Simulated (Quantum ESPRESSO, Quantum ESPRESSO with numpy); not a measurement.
# Strain and the band edges of TiO2 (invented, CdI2 type), part 3 of 3

What does a small strain do to the gap and valleys of TiO2 (invented, CdI2 type)? The cell was relaxed beforehand at this level; its volume lies 17.3 % over that of the starting entry.

Quantum ESPRESSO 7.5; DFT PBE, scalar-relativistic, plane waves, GBRV ultrasoft pseudopotentials.

So far. Step 2 (Ground state): At this level the gap is 2.68 eV on the k-mesh of the self-consistent run, which can miss the band edges. Step 3 (Effective masses): The refined gap is 2.639 eV, 42 meV under the value on the ground-state mesh, which misses an extremum.

## (15) Strained cell: along z, -1 %

The input, bands.in:

```
&CONTROL
  verbosity = 'high'
  calculation   = 'bands'
  prefix        = 'x'
  outdir        = './tmp'
  pseudo_dir    = './pseudo'
/
&SYSTEM
  nbnd = 19
  ibrav       = 0
  nat         = 3
  ntyp        = 2
  ecutwfc     = 45.0
  ecutrho     = 270.0
  occupations = 'fixed'
/
&ELECTRONS
  diago_full_acc = .true.
  diago_thr_init = 1.0d-9
  conv_thr         = 1.0d-10
  mixing_beta      = 0.7
  electron_maxstep = 100
/
ATOMIC_SPECIES
 Ti     47.8670  Ti.upf
 O      15.9990  O.upf
CELL_PARAMETERS angstrom
     2.990746813    0.000000000    0.000000000
    -1.495373407    2.590062717    0.000000000
     0.000000000    0.000000000    5.441770764
ATOMIC_POSITIONS crystal
 Ti     0.000000000   0.000000000   0.000000000
 O      0.333333333   0.666666667   0.177461717
 O      0.666666667   0.333333333   0.822538283
K_POINTS crystal
 8
   0.000000000  0.000000000  0.500000000 1
   0.333333333  0.333333333  0.000000000 1
   0.500000000  0.500000000  0.500000000 1
   0.000000000  0.500000000  0.500000000 1
   0.500000000  0.000000000  0.500000000 1
  -0.275884291  0.137945322 -0.000033536 1
  -0.137938969 -0.137945322 -0.000033536 1
  -0.137938969  0.275884291  0.000033536 1
```

Launch:

```bash
> OMP_NUM_THREADS=1 mpirun -n 4 pw.x -nk 4 -in bands.in > bands.out
```

The log of the run:

```text
[banner, memory and clock lines left out]
Program PWSCF v.7.5

     Atomic positions and unit cell read from directory:
     ./tmp/x.save/

     Message from routine setup:
     using ibrav=0 with symmetry is DISCOURAGED, use correct ibrav instead

     G-vector sticks info

     bravais-lattice index     =            0
     lattice parameter (alat)  =       5.6517  a.u.
     unit-cell volume          =     284.4636 (a.u.)^3
     number of atoms/cell      =            3
     number of atomic types    =            2
     number of electrons       =        24.00
[...]
10.3681  17.9382  18.2043

          k = 0.5000 0.8660 0.2748 (  1460 PWs)   bands (ev):

[...]
10.8836  15.7925  17.3426

          k = 0.0000 0.5774 0.2748 (  1460 PWs)   bands (ev):

[...]
10.8836  15.7925  17.3426

     [... levels at further points cut ...]
          k =-0.1379 0.2389 0.0000 (  1444 PWs)   bands (ev):

   -52.1753 -28.4617 -28.4233 -28.2668 -12.6319 -11.7762   0.4743   0.9236
     1.0326   2.2996   2.8900   4.1903   7.4433   7.4955   8.2415  10.3012
    10.5442  13.2993  17.2523

     XML data file, pseudopotentials, collected wavefunctions
```

It took 1.8 s on 4 MPI ranks of Intel Xeon Platinum 8488C (Sapphire Rapids), shared host; peak memory 0.17 GiB.

From the highest filled level of the list; bands 1 to 12 are filled. Levels at the listed points:

```
     k1       k2   k3  band 10 (eV)  band 11 (eV)  band 12 (eV)  band 13 (eV)  band 14 (eV)  band 15 (eV)
      0        0  0.5       -0.9553       -0.2581       -0.2581         2.633         2.633         4.353
 0.3333   0.3333    0        -1.525        -1.525         -1.11          2.82          3.91          3.91
    0.5      0.5  0.5        -1.723         -1.27       -0.6299         2.871         3.665         3.733
      0      0.5  0.5        -1.723         -1.27       -0.6299         2.871         3.665         3.733
    0.5        0  0.5        -1.723         -1.27       -0.6299         2.871         3.665         3.733
-0.2759   0.1379    0        -1.891          -1.3             0         3.253         3.305         4.051
-0.1379  -0.1379    0        -1.891          -1.3             0         3.253         3.305         4.051
-0.1379   0.2759    0        -1.891          -1.3             0         3.253         3.305         4.051
```

## (16) Deformation potentials

Levels of different cells share no zero. Differences between bands need none; single edges are taken against the potential at the nuclei and a deep semicore band.

This step: DFT PBE, scalar-relativistic, plane waves, GBRV ultrasoft pseudopotentials (Quantum ESPRESSO with numpy post-processing).

This step gave:

```yaml
modulus_for_uniform_scaling_voigt: 81.8 GPa
conduction_volume_potential: 0.487 eV, from the deepest semicore band
valence_volume_potential: 2.909 eV, from the deepest semicore band
longitudinal_constants: 296, 296, 2.2 GPa, along x, y and z of the run's Cartesian frame, ions relaxed
effective_acoustic_potentials: 1.53, 3.25 eV, electrons and holes, as the scattering model takes them: the volume part, with a shear part where a uniaxial potential or b and d were obtained; below cubic symmetry the r.m.s. over the strain directions that were run, each counted once
bulk_modulus: 2.2 GPa
volume_deformation_potential_of_the_gap: -2.422 eV, dE_gap/dlnV
```

Central differences at +-0.01; hydro per unit volume strain; mean over a degenerate set; potential at the nuclei: smooth potential under a Gaussian of 0.2 Å, mean over atoms; neither reference gives absolute potentials. Deformation, by row:

```
strain        band     point  kx (Å⁻¹)  ky (Å⁻¹)  kz (Å⁻¹)  dE/d(strain), from the electrostatic potential at the nuclei (eV)  the same from the deepest semicore band (eV)  lowest branch less the mean (eV)  highest branch less the mean (eV)
 hydro  conduction         A         0         0    -0.572                                                             -1.018                                         0.487                                 0                                  0
 hydro  conduction         K    -1.401         0         0                                                             -2.608                                        -1.103                                 -                                  -
 hydro  conduction         L     -1.05     0.606    -0.572                                                              0.683                                         2.188                                 -                                  -
 hydro     valence  Γ-K 0.41     -0.58         0         0                                                              1.404                                         2.909                                 -                                  -
    xx  conduction         A         0         0    -0.572                                                             -1.525                                         0.728                            -2.045                              2.045
    xx  conduction         K    -1.401         0         0                                                             -3.997                                        -1.744                                 -                                  -
    xx  conduction         L     -1.05     0.606    -0.572                                                              1.298                                          3.55                                 -                                  -
    xx  conduction         L         0    -1.213    -0.572                                                              0.479                                         2.732                                 -                                  -
    xx     valence  Γ-K 0.41     -0.58         0         0                                                              2.203                                         4.456                                 -                                  -
    xx     valence  Γ-K 0.41     -0.29    -0.502         0                                                              2.387                                         4.639                                 -                                  -
    zz  conduction         A         0         0    -0.572                                                               0.02                                          0.02                                 0                                  0
    zz  conduction         K    -1.401         0         0                                                              0.176                                         0.176                                 -                                  -
    zz  conduction         L     -1.05     0.606    -0.572                                                              0.033                                         0.034                                 -                                  -
    zz     valence  Γ-K 0.41     -0.58         0         0                                                             -0.433                                        -0.433                                 -                                  -
```

One per cent more volume, by uniform scaling, moves the gap of 2.64 eV by -24 meV.

## (17) Results

```json
{
  "modulus for uniform scaling (Voigt)": "81.8 GPa",
  "conduction volume potential": "0.487 eV, from the deepest semicore band",
  "valence volume potential": "2.909 eV, from the deepest semicore band",
  "longitudinal constants": "296, 296, 2.2 GPa, along x, y and z of the run's Cartesian frame, ions relaxed",
  "effective acoustic potentials": "1.53, 3.25 eV, electrons and holes, as the scattering model takes them: the volume part, with a shear part where a uniaxial potential or b and d were obtained; below cubic symmetry the r.m.s. over the strain directions that were run, each counted once",
  "bulk modulus": "2.2 GPa",
  "volume deformation potential of the gap": "-2.422 eV, dE_gap/dlnV"
}
```

In words: The gap changes by -2.42 eV per unit of uniform volume strain; no pressure coefficient is given, since the simple scheme used here fails for monoclinic and triclinic cells, for very soft cells and where levels near the edge can cross. Uniform shrinking of the cell opens the gap. Differences between bands need no reference. Shifts of a single edge depend on the reference, and neither one used here is absolute. The structure was built on a prototype and is not known to exist; its stability against other structures was not tested.

[Launcher and loader lines and one remark on files are left out of these logs.]

[Logs are printed without paths, hosts, clocks, repeated set-up lines and the standing remarks that a program may print on its own settings, such as how far it seeks lower states.]

[Hosts, paths, dates, database ids (printed as entryN), source tags and the programs' standing remarks are cut or masked in the printed files.]
